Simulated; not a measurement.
# Pt(100) / 1 layer Ag(100) / Pt(100): resistance against film thickness

How does the resistance across the layers grow with the film in Pt(100) / 1 layer Ag(100) / Pt(100)?

Calculated with an electronic-structure code; plane-wave DFT, LDA, PAW files; ballistic transport by layer matching (Landauer), zero bias; PAW set soft_1.

This is a report of a sequence of runs, with most program output left out.

## (1) Starting point

The cell holds 10 atoms: 9 Pt and 1 Ag. Cell: a = 2.773 Å, b = 2.773 Å, c = 19.866 Å, α = 90.0°, β = 90.0°, γ = 90.0°. It derives from Pt and Ag. Regions: lead, 9 atoms (9 Pt); films, 1 atom (1 Ag). The structure is stacked along c, and the current runs across the ab planes.

## (2) With 1 layer

The film is laid into the lead at the lead's in-plane lattice, and the cell closes on the lead's own image. The mesh across the current, 26×26, is finer than the density's, because channels open and close sharply across the zone. Energies from -1 to 1 eV in steps of 0.036 eV cover the slope of the Fermi function at 300 K, so the program can form a conductance.

File input.yaml:

```yaml
crystal:
  lattice:
    - [2.7731313745, 0.0, 0.0]
    - [0.0, 2.7731313745, 0.0]
    - [0.0, 0.0, 19.866081801]
  atoms:
    - { symbol: Pt, position: [0.0, 0.0, 0.049352963] }
    - { symbol: Pt, position: [0.5, 0.5, 0.148058889] }
    - { symbol: Pt, position: [0.0, 0.0, 0.246764815] }
    - { symbol: Pt, position: [0.5, 0.5, 0.345470741] }
    - { symbol: Ag, position: [0.0, 0.0, 0.450647037] }
    - { symbol: Pt, position: [0.5, 0.5, 0.555823333] }
    - { symbol: Pt, position: [0.0, 0.0, 0.654529259] }
    - { symbol: Pt, position: [0.5, 0.5, 0.753235185] }
    - { symbol: Pt, position: [0.0, 0.0, 0.851941111] }
    - { symbol: Pt, position: [0.5, 0.5, 0.950647037] }
kpoints:
  mp_grid: { grid: [13, 13, 2] }
hamiltonian:
  xc: lda
  pseudopotentials: { kind: paw, paw: { folder: soft_1 }, xc_functional: pbe }
scf:
  occupations: { method: fermi_dirac, width: 0.1 }
output:
  transmission: { leads: [[0, 1]], kmesh: [26, 26], e_range: [-1.0, 1.0], de: 0.036 }
  write_potential: true
  write_density: true
  volumetric_format: npy
  elf: true
```

Launch:

```
dft run input.yaml --threads 4 --pin off --max-ram 8192MiB --backend cpu --events-out ev --progress --plain --runs-dir out
```

Wall time 1.9 min (4 threads of Intel Xeon Platinum 8375C at 2.90GHz (Ice Lake), shared host); peak memory 1.1 GiB.

Numbers from this step:

```
free energy                                                                : -117674.7443 eV
energy at zero smearing                                                    : -117674.4902 eV
Fermi energy                                                               : 22.23 eV
cell area                                                                  : 7.690 Å²
step of the lead's potential                                               : 4.6 meV
ballistic conductance of the lead                                          : 2.21e15 S/m²
estimated errors of the lead's conductance                                 : 0, 4.9, 1.2 % (band edges, k-mesh, distance from neutral)
lead conductance per cell                                                  : 2.194 G₀
conductance of the junction                                                : 8.55e14 S/m²
junction conductance per cell                                              : 0.8489 G₀
estimated errors of the junction's conductance                             : 0.3, 0.2, 3.7, 2, 1 % (energy step, band edges, k-mesh, leads' steps, distance from neutral)
area resistance that the stack adds (contact term taken off, spin by spin) : 0.7168 fΩ m²
```

Per spin. Table of transmission, zone mean by energy, zero at the Fermi level:

```
energy (eV)  transmission, zone mean
     -1.000                    0.857
     -0.892                    0.845
     -0.820                    0.910
     -0.712                    0.925
     -0.640                    0.920
     -0.532                    0.977
     -0.424                    0.986
     -0.388                     1.00
     -0.352                    0.996
     -0.244                    0.986
     -0.136                    0.920
     -0.064                    0.920
      0.008                    0.849
      0.044                    0.783
      0.116                    0.707
      0.224                    0.678
      0.332                    0.660
      0.404                    0.655
      0.512                    0.666
      0.620                    0.699
      0.692                    0.703
      0.800                    0.718
      0.872                    0.719
      0.980                    0.721
```

Per spin. Table of open channels, zone mean, lead by energy, zero at the Fermi level:

```
energy (eV)  open channels, zone mean, lead
     -1.000                            1.95
     -0.964                            1.99
     -0.892                            1.99
     -0.856                            1.98
     -0.784                            2.01
     -0.748                            1.92
     -0.676                            1.96
     -0.640                            1.98
     -0.568                            2.08
     -0.532                            2.12
     -0.460                            2.15
     -0.424                            2.26
     -0.352                            2.36
     -0.316                            2.37
     -0.244                            2.39
     -0.208                            2.47
     -0.136                            2.39
     -0.100                            2.47
     -0.028                            2.34
      0.008                            2.18
      0.080                            1.76
      0.116                            1.61
      0.188                            1.37
      0.224                            1.32
      0.296                            1.14
      0.332                            1.13
      0.404                            1.03
      0.440                            1.03
      0.512                           0.854
      0.548                           0.865
      0.620                           0.901
      0.656                           0.889
      0.728                           0.859
      0.764                           0.859
      0.836                           0.859
      0.872                           0.859
      0.944                           0.859
      0.980                           0.859
```

Transmission over k1 and k2. At 0.0080 eV from the Fermi level.

Ten even steps from '0' (0.00) to '9' (1.77):
```
63301234543306033454321033
03212334200066600024332123
00144434455556555544344410
01245655555556555555565421
22346666655566655566666432
33335666665556555666665333
44445666665555555666665444
45245666665544455666665425
54055566666555556666655504
53055555566555556655555503
53055555555666665555555503
40655655455669665545565560
06666665455699965545666666
40655655455669665545565560
53055555555666665555555503
53055555566555556655555503
54055566666555556666655504
45245666665544455666665425
44445666665555555666665444
33335666665556555666665333
22346666655566655566666432
01245655555556555555565421
00144434455556555544344410
03212334200066600024332123
63301234543306033454321033
66000234455540455544320006
```
Columns: k1 (b1) from -0.5 to 0.462; rows upwards: k2 (b2) from -0.5 to 0.462.

Open channels over k1 and k2. At 0.0080 eV from the Fermi level.

Ten even steps from '0' (0.00) to '9' (4.00):
```
52207799995559555999977022
02277775500059500055777722
00755557555599955557555570
57755555522277722255555577
97755555552277722555555577
99755555555277725555555579
99575555555577755555555759
99555555555555555555555559
99052555555555555555552509
95052255555555555555522505
55052225555555555555222505
55597777555557555557777955
59997777555579755557777999
55597777555557555557777955
55052225555555555555222505
95052255555555555555522505
99052555555555555555552509
99555555555555555555555559
99575555555577755555555759
99755555555277725555555579
97755555552277722555555577
57755555522277722255555577
00755557555599955557555570
02277775500059500055777722
52207799995559555999977022
95005999999555559999995005
```
Columns: k1 (b1) from -0.5 to 0.462; rows upwards: k2 (b2) from -0.5 to 0.462.

ELF in the ca plane at fractional y = 0.000, with atoms of Pt and Ag within 0.2 Å of it. It is the smooth field of the valence electrons, not physical close to the nuclei.

Ten even steps from '0' (0.13) to '9' (0.77), each cell a mean:
```
46666310001467663100002578520000136676420001
24554211111246542111101355310111123565211111
12332111111123321112210122101221112332111111
11221112221112211122221000011222111222112221
11221112221112211122211011011222111222111221
23543211111235431111110234211111112453211111
35665310001366652100001466420000125666410001
47777410001577764100002599630000136777520001
```
Columns run along c (16.0 Å, from fractional 0.00 to 0.81 of the cell), rows up along a (2.8 Å). Atoms in or near the plane, at fractional coordinates: Pt at (0.05, 0.00), Pt at (0.25, 0.00), Ag at (0.45, 0.00), Pt at (0.65, 0.00).

Electrostatic potential energy in the ca plane at fractional y = 0.000, with atoms of Pt and Ag within 0.2 Å of it. With pseudopotentials it is smooth inside the atoms' cores, unlike the true potential.

Ten even steps from '0' (-49 eV) to '9' (26 eV), each cell a mean:
```
61002799999610027999997567579999983001599999
85225899999842258999998655689999996324799999
98778999999987789999999877899999998778999999
99999999999999999999999999999999999999999999
99889999999998899999999988999999999889999999
86446999999864479999999766799999997546899999
73003799999620038999998666579999984102699999
61001699999500017999997578679999972000499999
```
Columns run along c (16.0 Å, from fractional 0.00 to 0.81 of the cell; values clipped at the 3rd and 97th percentile), rows up along a (2.8 Å). Atoms in or near the plane, at fractional coordinates: Pt at (0.05, 0.00), Pt at (0.25, 0.00), Ag at (0.45, 0.00), Pt at (0.65, 0.00).

Valence density in the ca plane at fractional y = 0.000, with atoms of Pt and Ag within 0.2 Å of it. It is the smooth field of the valence electrons, not physical close to the nuclei.

Ten steps, logarithmic in the rise over the least value, from '0' (0 e/Å³) to '9' (19 e/Å³), each cell a mean:
```
47887410001478863100003799731000136887520001
25665210001356642100002567520000124665310001
12332111111133321111101233210111112333111111
11111111111111111111100011000111111111111111
12222111111122211111100122100111111222111111
24554211111245532111001355410011113554211111
36776310001468763100003688631000125787410001
47887410001578873100003799841000136888520001
```
Columns run along c (16.0 Å, from fractional 0.00 to 0.81 of the cell), rows up along a (2.8 Å). Atoms in or near the plane, at fractional coordinates: Pt at (0.05, 0.00), Pt at (0.25, 0.00), Ag at (0.45, 0.00), Pt at (0.65, 0.00).

The lead's potential steps by 4.6 meV from period to period, small in itself. The program estimates the junction's conductance to 3.7 % from the k-mesh, 1 % from the leads' distance from neutral and 2 % from their steps.

By hand: 1/G − 1/G_lead = 1/0.8553 − 1/2.210 = 0.717 fΩ m² with G in 10¹⁵ S/m².

## (3) With 3 layers, k-mesh 13×13×1, film layers 3

The stack now holds 3 film layers; the k-mesh follows the cell, and the energies span -0.27 to 0.27 eV.

System of this step: Pt(100) / 3 layers Ag(100) / Pt(100). The cell holds 12 atoms: 9 Pt and 3 Ag. Cell: a = 2.773 Å, b = 2.773 Å, c = 24.302 Å, α = 90.0°, β = 90.0°, γ = 90.0°. It derives from Pt and Ag. Regions: lead, 9 atoms (9 Pt); films, 3 atoms (3 Ag). The structure is stacked along c, and the current runs across the ab planes.

File input.yaml:

```yaml
crystal:
  lattice:
    - [2.7731313745, 0.0, 0.0]
    - [0.0, 2.7731313745, 0.0]
    - [0.0, 0.0, 24.3020454029]
  atoms:
    - { symbol: Pt, position: [0.0, 0.0, 0.0403443407] }
    - { symbol: Pt, position: [0.5, 0.5, 0.1210330222] }
    - { symbol: Pt, position: [0.0, 0.0, 0.2017217036] }
    - { symbol: Pt, position: [0.5, 0.5, 0.2824103851] }
    - { symbol: Ag, position: [0.0, 0.0, 0.3683883703] }
    - { symbol: Ag, position: [0.5, 0.5, 0.4596556593] }
    - { symbol: Ag, position: [0.0, 0.0, 0.5509229483] }
    - { symbol: Pt, position: [0.5, 0.5, 0.6369009335] }
    - { symbol: Pt, position: [0.0, 0.0, 0.7175896149] }
    - { symbol: Pt, position: [0.5, 0.5, 0.7982782964] }
    - { symbol: Pt, position: [0.0, 0.0, 0.8789669778] }
    - { symbol: Pt, position: [0.5, 0.5, 0.9596556593] }
kpoints:
  mp_grid: { grid: [13, 13, 1] }
hamiltonian:
  xc: lda
  pseudopotentials: { kind: paw, paw: { folder: soft_1 }, xc_functional: pbe }
scf:
  occupations: { method: fermi_dirac, width: 0.1 }
output:
  transmission:
    leads: [[0, 1]]
    kmesh: [26, 26]
    e_range: [-0.27, 0.27]
    de: 0.036
  write_potential: true
  write_density: true
  volumetric_format: npy
```

Run time: 58 s. Hardware: 4 threads; peak memory 1.1 GiB.

This step gave:

```
free energy                                                                : -132591.1284 eV
energy at zero smearing                                                    : -132590.8717 eV
Fermi energy                                                               : 21.23 eV
step of the lead's potential                                               : 5.3 meV
ballistic conductance of the lead                                          : 2.22e15 S/m²
estimated errors of the lead's conductance                                 : 0, 4.9, 0.5 % (band edges, k-mesh, distance from neutral)
lead conductance per cell                                                  : 2.208 G₀
conductance of the junction                                                : 6.14e14 S/m²
junction conductance per cell                                              : 0.6095 G₀
estimated errors of the junction's conductance                             : 0.3, 0.1, 4.7, 4, 0.2 % (energy step, band edges, k-mesh, leads' steps, distance from neutral)
area resistance that the stack adds (contact term taken off, spin by spin) : 1.179 fΩ m²
```

Per spin. The transmission, zone mean by energy, zero at the Fermi level:

```
energy (eV)  transmission, zone mean
     -0.270                    0.623
     -0.234                    0.636
     -0.198                    0.637
     -0.162                    0.616
     -0.126                    0.595
     -0.090                    0.626
     -0.054                    0.638
     -0.018                    0.617
      0.018                    0.608
      0.054                    0.586
      0.090                    0.586
      0.126                    0.594
      0.162                    0.599
      0.198                    0.600
      0.234                    0.601
      0.270                    0.611
```

The conductance of the junction is 6.1e14 S/m², 28 % under the 8.6e14 S/m² of the last finished run.

## (4) With 5 layers, k-mesh 13×13×1, film layers 5

The stack now holds 5 film layers; the k-mesh follows the cell, and the energies span -0.27 to 0.27 eV.

System of this step: Pt(100) / 5 layers Ag(100) / Pt(100). The cell holds 14 atoms: 9 Pt and 5 Ag. Its edges and angles: a = 2.773 Å, b = 2.773 Å, c = 28.738 Å, α = 90.0°, β = 90.0°, γ = 90.0°. It derives from Pt and Ag. Regions: lead, 9 atoms (9 Pt); films, 5 atoms (5 Ag). The structure is stacked along c, and the current runs across the ab planes.

input.yaml, the sections that differ from step 3:

```yaml
crystal:
  lattice:
    - [2.7731313745, 0.0, 0.0]
    - [0.0, 2.7731313745, 0.0]
    - [0.0, 0.0, 28.7380090049]
  atoms:
    - { symbol: Pt, position: [0.0, 0.0, 0.0341168381] }
    - { symbol: Pt, position: [0.5, 0.5, 0.1023505142] }
    - { symbol: Pt, position: [0.0, 0.0, 0.1705841904] }
    - { symbol: Pt, position: [0.5, 0.5, 0.2388178666] }
    - { symbol: Ag, position: [0.0, 0.0, 0.3115243961] }
    - { symbol: Ag, position: [0.5, 0.5, 0.388703779] }
    - { symbol: Ag, position: [0.0, 0.0, 0.4658831619] }
    - { symbol: Ag, position: [0.5, 0.5, 0.5430625448] }
    - { symbol: Ag, position: [0.0, 0.0, 0.6202419277] }
    - { symbol: Pt, position: [0.5, 0.5, 0.6929484573] }
    - { symbol: Pt, position: [0.0, 0.0, 0.7611821334] }
    - { symbol: Pt, position: [0.5, 0.5, 0.8294158096] }
    - { symbol: Pt, position: [0.0, 0.0, 0.8976494858] }
    - { symbol: Pt, position: [0.5, 0.5, 0.9658831619] }
# kpoints, hamiltonian, scf, output: as in step 3
```

The job ended after 66 s (4 threads; peak memory 1.4 GiB; 3.9 min of CPU time).

This step gave:

```yaml
free_energy: -147507.4531 eV
energy_at_zero_smearing: -147507.1916 eV
fermi_energy: 20.56 eV
step_of_the_lead_s_potential: 5 meV
estimated_errors_of_the_lead_s_conductance: 0, 4.9, 1 % (band edges, k-mesh, distance from neutral)
lead_conductance_per_cell: 2.198 G₀
conductance_of_the_junction: 6.11e14 S/m²
junction_conductance_per_cell: 0.6064 G₀
estimated_errors_of_the_junction_s_conductance: 0.4, 0, 4.6, 1.5, 0.2 % (energy step, band edges, k-mesh, leads' steps, distance from neutral)
area_resistance_that_the_stack_adds_contact_term_taken_off_spin_by_spin: 1.185 fΩ m²
```

Per spin. Transmission, zone mean against energy, zero at the Fermi level:

```
energy (eV)  transmission, zone mean
     -0.270                    0.601
     -0.234                    0.600
     -0.198                    0.596
     -0.162                    0.609
     -0.126                    0.586
     -0.090                    0.623
     -0.054                    0.626
     -0.018                    0.608
      0.018                    0.605
      0.054                    0.589
      0.090                    0.580
      0.126                    0.600
      0.162                    0.608
      0.198                    0.609
      0.234                    0.608
      0.270                    0.619
```

The conductance of the junction is 6.1e14 S/m², 0.52 % under the 6.1e14 S/m² of the last finished run, within the error estimates, leads' steps apart, of 4.7 and 4.6 %.

(Continued in part 2 of 2.)

[Logs are printed without paths, hosts, clocks, repeated set-up lines and the standing remarks that a program may print on its own settings, such as how far it seeks lower states.]

[Hosts, paths, dates, database ids (printed as entryN), source tags and the programs' standing remarks are cut or masked in the printed files.]
